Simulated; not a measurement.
# Quasiparticle gap of HfS2/HfS2 (1T multilayer), part 2 of 2

How far does one-shot GW move the PBE gap of HfS2/HfS2 (1T multilayer)?

PBE, then G0W0 on it, plane waves, PAW. Known limits of the many-body steps: not at the basis limit; coarse mesh for a sheet; no spin-orbit coupling.

So far. Step 3 (The PBE band structure): The gap is indirect, with the least direct gap 0.86 eV higher.

**4. The quasiparticle correction**

G0W0 replaces the xc potential by the self-energy, built once from these orbitals. Only a window of levels is corrected, while the sums run over the empty bands that the input names. This step takes PAW set soft_1 files.

This step: G0W0 on PBE, plane waves, PAW; PAW set soft_1.

Input file input.yaml:

```yaml
crystal:
  lattice:
    - [3.616616676, 0.0, 0.0]
    - [-1.808308338, 3.1320819172, 0.0]
    - [0.0, 0.0, 40.6]
  atoms:
    - { symbol: Hf, position: [0.0, 0.0, 0.4287755738] }
    - { symbol: S, position: [0.3333333333, 0.6666666667, 0.4645419656] }
    - { symbol: S, position: [0.6666666667, 0.3333333333, 0.3929381299] }
    - { symbol: Hf, position: [0.0, 0.0, 0.5712244262] }
    - { symbol: S, position: [0.3333333333, 0.6666666667, 0.6070618701] }
    - { symbol: S, position: [0.6666666667, 0.3333333333, 0.5354580344] }
  periodic: [true, true, false]
kpoints:
  mp_grid: { grid: [6, 6, 1] }
hamiltonian:
  xc: pbe
  pseudopotentials: { kind: paw, paw: { folder: soft_1 } }
scf:
  occupations: { method: fixed }
  convergence: { dr2_threshold: 1.0e-10 }
gw:
  n_empty_bands: 611
  ecut_chi: 70.0
  qp_bands: [v2, c2]
  qp_kpoints: band_edges
  screening: { model: contour_deformation }
```

Command:

```bash
dft run input.yaml --threads 3 --pin off --max-ram 92160MiB --backend cuda --events-out ev --progress --plain --runs-dir out --devices 1 --max-vram 13GiB
```

Numbers of over 12 decimals in the logs are rounded to 6 here.

Output:

```text
GPUs: using 1 of 1 available (devices: 1).
[...]
GPU FFT provider: cuFFT
GPU libraries: cuBLAS 13.8.2, cuFFT 12.4.0, cuSOLVER 12.3.4
Crystal: 6 atoms, lattice volume = 459.898 Å³
Basis set: ecut = 420 eV, 8871 PW (Γ)
Bands: 46, of which v1, the nominal top of the filled ones, is band 38 counted from 1 (37 counted from 0)
Symmetry: 12 space group operations
[...]
k-points: 7 of 36
[...]
GPU buffer pool allocated for 180000 grid points (all kernels)
[...]
SCF iter   1: F=—  HF=-35063.762370 eV  |F-HF|=—  |Δ(HF+E_count)|=         —  Δρ=2.84e-2  dr2=5.95e0  ethr=3.10e-3  ⟨swp⟩=7.0  Hψ=1566  notcnv=0  defer=39
[...]
SCF iter  14: F=-35062.012416 eV  HF=-35062.012416 eV  |F-HF|=4.87e-10  |Δ(HF+E_count)|=  6.55e-11  Δρ=5.13e-8  dr2=1.21e-11  ethr=1.00e-12  ⟨swp⟩=3.6  Hψ=871  notcnv=0
SCF 1 converged in 14 iterations: F = -35062.012416 eV  dr2 = 1.21e-11
[...]
the band table was solved once the SCF had ended and its energy, with any forces and stress, was formed, with the checks that follow a solve (1826 applications of the Hamiltonian). They found nothing against the state; the energy, forces and stress were not computed again (output.eigenvalues in the input reference)
[...]
G₀W₀ screening: q 1/7
[... further progress lines ...]
SCF converged after 14 iterations
Free energy (F): -35062.012416 eV
[...]
Internal energy: -35062.012416 eV  (E = F + TS)
E sigma→0 (E₀):  -35062.012416 eV
Fermi energy:    -6.320521 eV
[...]
--- Band table (eV; the first three rows and the last of 7) ---
  k-point 0: bands = [... 34 lower, -6.4059, -6.4059, -6.3205, -6.3205, -4.3107, -4.3107, -4.2834, -4.2834, ... 4 higher]
  k-point 1: bands = [... 34 lower, -7.0803, -7.0085, -6.8931, -6.5506, -4.4491, -4.4261, -3.5250, -3.5141, ... 4 higher]
  k-point 2: bands = [... 34 lower, -7.5051, -7.4747, -7.3372, -7.0428, -4.9864, -4.9189, -2.6256, -2.5731, ... 4 higher]
  k-point 6: bands = [... 34 lower, -8.3465, -8.1517, -8.1517, -8.0209, -3.5916, -3.4826, -2.8496, -2.8496, ... 4 higher]
--- G₀W₀: contour deformation, 7 samples at zero and on the imaginary axis and 1 off it, 36 q-points, 611 empty bands' worth ---
  eigenvalues of the whole cell's RPA ε∞ on this k-mesh (on a slab, of 1 + 4πα/V) = 1.2270, 4.0996, 4.0996; static W/v taken at q = 0 is 0.415667
  bands read: the sum over 649 bands ends inside a degenerate multiplet in 1 slot, whose members it reads at an even weight; the widest, k=6: bands 649 to 650 (counted from 1) at 1/2 each
  gw.qp_kpoints: band_edges: 4 of 7 stored k-points solved, in 1 pass; an edge of the gap read off the rows below is read off those points alone
    valence top: of the k-points left out ik 4 came nearest to being solved in a further pass, in band 38 (counted from 1, as in the quasiparticle table): it holds the edge there only if its correction is more favourable than any solved in that band by at least 0.575 eV; those differ by 0.103 eV
    conduction bottom: of the k-points left out ik 5 came nearest to being solved in a further pass, in band 39 (counted from 1, as in the quasiparticle table): it holds the edge there only if its correction is more favourable than any solved in that band by at least 0.885 eV; those differ by 0.126 eV
    ik  band        ε_KS         Σx   Σc(E_QP)       V_xc       Z   E_QP_lin       E_QP  E_QP is
     0    37     -6.3205   -18.6552     1.8642   -16.3849  0.7359    -6.7310    -6.7267  root
     0    38     -6.3205   -18.6552     1.8642   -16.3849  0.7359    -6.7310    -6.7267  root
     0    39     -4.3107   -10.7408    -4.4539   -15.8693  0.7401    -3.6208    -3.6361  root
     0    40     -4.3107   -10.7408    -4.4539   -15.8693  0.7401    -3.6208    -3.6361  root
     1    37     -6.8931   -18.1711     1.8217   -15.9265  0.7318    -7.3211    -7.3160  root
     1    38     -6.5506   -18.1255     2.0414   -15.6517  0.7276    -6.9884    -6.9830  root
     1    39     -4.4491   -10.4582    -4.2105   -15.2927  0.7420    -3.8127    -3.8252  root
     1    40     -4.4261   -10.4575    -4.2434   -15.3287  0.7407    -3.7854    -3.7984  root
     2    37     -7.3372   -18.4048     2.1779   -15.7398  0.7266    -7.8323    -7.8243  root
     2    38     -7.0428   -18.1673     2.2200   -15.4885  0.7212    -7.5085    -7.5015  root
     2    39     -4.9864   -10.0675    -3.9213   -14.5548  0.7462    -4.4114    -4.4205  root
     2    40     -4.9189   -10.2427    -3.8739   -14.6908  0.7448    -4.3352    -4.3447  root
     3    37     -7.3695   -18.1399     2.3544   -15.2918  0.7175    -7.8720    -7.8631  root
     3    38     -7.3365   -18.6633     2.3376   -15.8162  0.7264    -7.8546    -7.8460  root
     3    39     -5.1812   -10.2197    -3.7382   -14.5062  0.7460    -4.6248    -4.6330  root
     3    40     -5.1078   -10.3718    -3.7041   -14.6338  0.7448    -4.5412    -4.5498  root
```

Run time: 36 s. Hardware: 1 × NVIDIA H100 80GB HBM3 (shared by 6 runs) with 3 threads of AMD EPYC 7R13 (Zen 3), shared host; peak memory 2.4 GiB; 61 s of CPU time.

Numbers from this step:

```
bands summed                                 : 649
plane waves in the screening matrix          : 661
q-points in the mesh                         : 36
G0W0 gap on the mesh                         : 2.094 eV
k of the valence top                         : 0, 0, 0
k of the conduction bottom                   : 0, -0.5, 0
starting gap on the mesh                     : 1.139 eV
Z at the valence top                         : 0.7359
Z at the conduction bottom                   : 0.7460
least direct G0W0 gap on the computed points : 3.081 eV
```

The gap on the mesh goes from 1.14 eV to 2.09 eV, a correction of +0.95 eV. Between the two edge states, bare exchange in place of the xc potential would open the gap by 6.56 eV, and correlation takes back 5.60 eV.

Limits: finite bands, cutoff and mesh; coarse mesh for a sheet; no spin-orbit coupling. v1 is the top filled band, c1 the lowest empty one. Levels before and after the correction, in eV, zero at the valence-band top of each column:

```
           conduction bottom  valence top
Kohn-Sham               1.14         0.00
     G0W0               2.09         0.00
```

```
                   level  occupation  energy (eV)
Kohn-Sham        Γ v2-v1           2        0.000
Kohn-Sham        Γ c1-c2           0        2.010
Kohn-Sham  (0 -0.5 0) v2           2       -1.049
Kohn-Sham  (0 -0.5 0) v1           2       -1.016
Kohn-Sham  (0 -0.5 0) c1           0        1.139
Kohn-Sham  (0 -0.5 0) c2           0        1.213
     G0W0        Γ v2-v1           2        0.000
     G0W0        Γ c1-c2           0        3.091
     G0W0  (0 -0.5 0) v2           2       -1.136
     G0W0  (0 -0.5 0) v1           2       -1.119
     G0W0  (0 -0.5 0) c1           0        2.094
     G0W0  (0 -0.5 0) c2           0        2.177
```

The parts of the quasiparticle energy at the two band edges (eV; QP = start + Σx + Σc − Vxc):

```
 run               edge  start      Σx     Σc     Vxc     Z     QP
G0W0        valence top  -6.32  -18.66   1.86  -16.38  0.74  -6.73
G0W0  conduction bottom  -5.18  -10.22  -3.74  -14.51  0.75  -4.63
```

**5. What spin-orbit coupling does to the gap**

The many-body steps leave out spin-orbit coupling, so its effect is taken from a two-component run, with twice the bands.

This step: DFT, PBE with spin-orbit coupling, plane waves, PAW; PAW set soft_1.

Edit input.yaml of step 4 so:

```diff
@@ -15,13 +15,25 @@
   mp_grid: { grid: [6, 6, 1] }
+  band_path:
+    path:
+      - [0.0, 0.0, 0.0]
+      - [0.5, 0.0, 0.0]
+      - [0.3333333333, 0.3333333333, 0.0]
+      - [0.25, 0.0, 0.0]
+    npoints: 1
 hamiltonian:
   xc: pbe
-  pseudopotentials: { kind: paw, paw: { folder: soft_1 } }
+  pseudopotentials: { kind: paw_fr, paw: { folder: soft_1 } }
 scf:
-  occupations: { method: fixed }
-  convergence: { dr2_threshold: 1.0e-10 }
-gw:
-  n_empty_bands: 611
-  ecut_chi: 70.0
-  qp_bands: [v2, c2]
-  qp_kpoints: band_edges
-  screening: { model: contour_deformation }
+  occupations: { method: fermi_dirac, width: 0.02 }
+  n_extra_bands: 12
+magnetization:
+  noncollinear: true
+  spin_orbit: true
+output:
+  eigenvalues: true
+  forces: true
+  stress: true
+  write_density: true
+  write_potential: true
+  elf: true
+  volumetric_format: npy
```

Output:

```text
[...]
GPUs: using 1 of 1 available (devices: 1).
[...]
non-collinear run that drives no moment, with spin-orbit: no starting moment large enough to seed its density (crystal.atoms[].spin), no starting occupations that ask for one, no magnetisation constraint and no magnetic field, so the semilocal B_xc is pinned to zero
[...]
GPU FFT provider: cuFFT
GPU libraries: cuBLAS 13.8.2, cuFFT 12.4.0, cuSOLVER 12.3.4
Crystal: 6 atoms, lattice volume = 459.898 Å³
Basis set: ecut = 420 eV, 8871 PW (Γ), exchange–correlation on 50×50×576 points (8 copies of the dense FFT grid, shifted against one another)
Bands: 88, of which v1, the nominal top of the filled ones, is band 76 counted from 1 (75 counted from 0)
Symmetry: 12 space group operations + 12 with time reversal
[...]
k-points: 7 of 36
Projection manifold: j_resolved (fully-relativistic pseudo-atomic orbitals)
[...]
GPU buffer pool allocated for 180000 grid points (all kernels)
[...]
SCF iter   1: F=—  HF=-35101.047589 eV  |F-HF|=—  |Δ(HF+E_count)|=         —  Δρ=2.85e-2  dr2=5.94e0  dr2_m=0.00e0 (ungated)  ethr=3.10e-3  |M|=0.00e0 ∫|m|=0.00e0 μB  |m|>n=0.0e0 m-floor=0.0e0 τ_xc=0.0e0  β_m=0.30  ⟨swp⟩=12.0  Hψ=2116  notcnv=0
[...]
spin=Noncollinear: Resta preconditioning applied to the charge; magnetization (m_x, m_y, m_z) channels mix plain (no charge-response kernel on spin).
[...]
Absolute magnetization: 0.0000 μB (∫|m|)
  site 0: m = (+0.0000, +0.0000, +0.0000) μB, |m| = 0.0000 μB  (R = 1.05 Å)
  site 1: m = (+0.0000, +0.0000, +0.0000) μB, |m| = 0.0000 μB  (R = 1.05 Å)
  site 2: m = (+0.0000, +0.0000, +0.0000) μB, |m| = 0.0000 μB  (R = 1.05 Å)
  site 3: m = (+0.0000, +0.0000, +0.0000) μB, |m| = 0.0000 μB  (R = 1.05 Å)
  site 4: m = (+0.0000, +0.0000, +0.0000) μB, |m| = 0.0000 μB  (R = 1.05 Å)
  site 5: m = (+0.0000, +0.0000, +0.0000) μB, |m| = 0.0000 μB  (R = 1.05 Å)
Free energy (F): -35099.322046 eV
[...]
Internal energy: -35099.322046 eV  (E = F + TS)
E sigma→0 (E₀):  -35099.322046 eV
Fermi energy:    -5.724880 eV
[...]
--- Forces (eV/Å), atoms counted from 1 ---
  atom   1  Hf    -0.00000000    -0.00000000    -0.07549407
  atom   2  S      0.00000000    -0.00000000    -0.04133540
  atom   3  S     -0.00000000     0.00000000    -0.07362257
  atom   4  Hf     0.00000000     0.00000000     0.07549407
  atom   5  S      0.00000000    -0.00000000     0.07362257
  atom   6  S      0.00000000     0.00000000     0.04133540
  max |Σ_I F_I| component: 2.89e-19 eV/Å
--- 2D stress c σ (N/m, compression-positive) ---
        2.367749       0.000000       0.000000
       -0.000000       2.367749       0.000000
        0.000000       0.000000       0.000000
  P = ½ c Tr σ = 2.3677 N/m
--- Band table (eV; the first three rows and the last of 7) ---
  k-point 0: bands = [... 72 lower, -6.3398, -6.3398, -6.2521, -6.2521, -4.3247, -4.3247, -4.3115, -4.3115, ... 8 higher]
  k-point 1: bands = [... 72 lower, -6.8917, -6.8917, -6.5406, -6.5406, -4.4466, -4.4466, -4.4244, -4.4244, ... 8 higher]
  k-point 2: bands = [... 72 lower, -7.3527, -7.3527, -7.0206, -7.0206, -4.9801, -4.9801, -4.9131, -4.9131, ... 8 higher]
  k-point 6: bands = [... 72 lower, -8.1469, -8.1469, -8.0003, -8.0003, -3.5945, -3.5945, -3.4910, -3.4910, ... 8 higher]
[key lines of the parts left out:]
SCF converged after 10 iterations
Magnetization: |M| = 0.0000 μB,  M = (+0.0000, +0.0000, +0.0000) μB
```

Elapsed: 12 s, on 1 × NVIDIA H100 80GB HBM3 (shared by 6 runs) with 3 threads; peak memory 1.4 GiB.

This step gave:

```yaml
gap: 1.077 eV
valence_top_at: Γ
conduction_bottom_at: M
least_direct_gap: 1.927 eV
cell_height: 40.60 Å
thickness_between_outer_atoms: 8.693 Å
ionisation_potential_top_face: 6.252 eV
electron_affinity_top_face: 5.175 eV
```

The gap stands −0.06 eV against PBE.

With spin-orbit coupling the PBE gap goes from 1.139 eV to 1.077 eV, a change of −0.063 eV, read at the same corners and edge points and on the mesh. Added to the G0W0 gap, 2.094 eV, it gives 2.031 eV.

**6. Results**

```yaml
pbe_gap: 1.14 eV, indirect
g0w0_gap_on_the_mesh: 2.09 eV, from k = Γ to k = (0.000, -0.500, 0.000)
with_the_spin_orbit_change: 2.03 eV
gw_settings: 6×6×1 mesh, 611 empty bands, screening to 70 eV, PAW set soft_1 files
known_limits: not at the basis limit; coarse mesh for a sheet
```

G0W0 changes the gap by +0.95 eV, from 1.14 eV to 2.09 eV on the mesh: the valence edge shifts by −0.41 eV and the conduction edge by +0.55 eV on the run's own scale; in a sheet such absolute shifts are far from their band limit. Z is 0.74 and 0.75 at the edges, as usual for well-defined quasiparticles. The GW step took 36 s, about 5.7 times the 6.2 s of the PBE step. The run is at finite bands, cutoff and mesh; with a second rung (282 bands and 38 eV gave 2.02 eV, 649 bands and 70 eV 2.09 eV), a line in one over the bands estimates the limit at 2.15 eV on this mesh. The mesh in the plane is coarse for a sheet; gap and any exciton binding can still move on denser ones.

[Paths, hosts, dates, memory and timing lines, banners, echoed tables and standing remarks are left out of the program output.]

[Logs are printed without paths, hosts, clocks, repeated set-up lines and the standing remarks that a program may print on its own settings, such as how far it seeks lower states.]

[Runs of the session that timed out or met a known fault of the program may be left out.]

[Cells called generated may have been cut or substituted from an entry of the Crystallography Open Database or the Materials Project.]

[Hosts, paths, dates, database ids (printed as entryN), source tags and the programs' standing remarks are cut or masked in the printed files.]
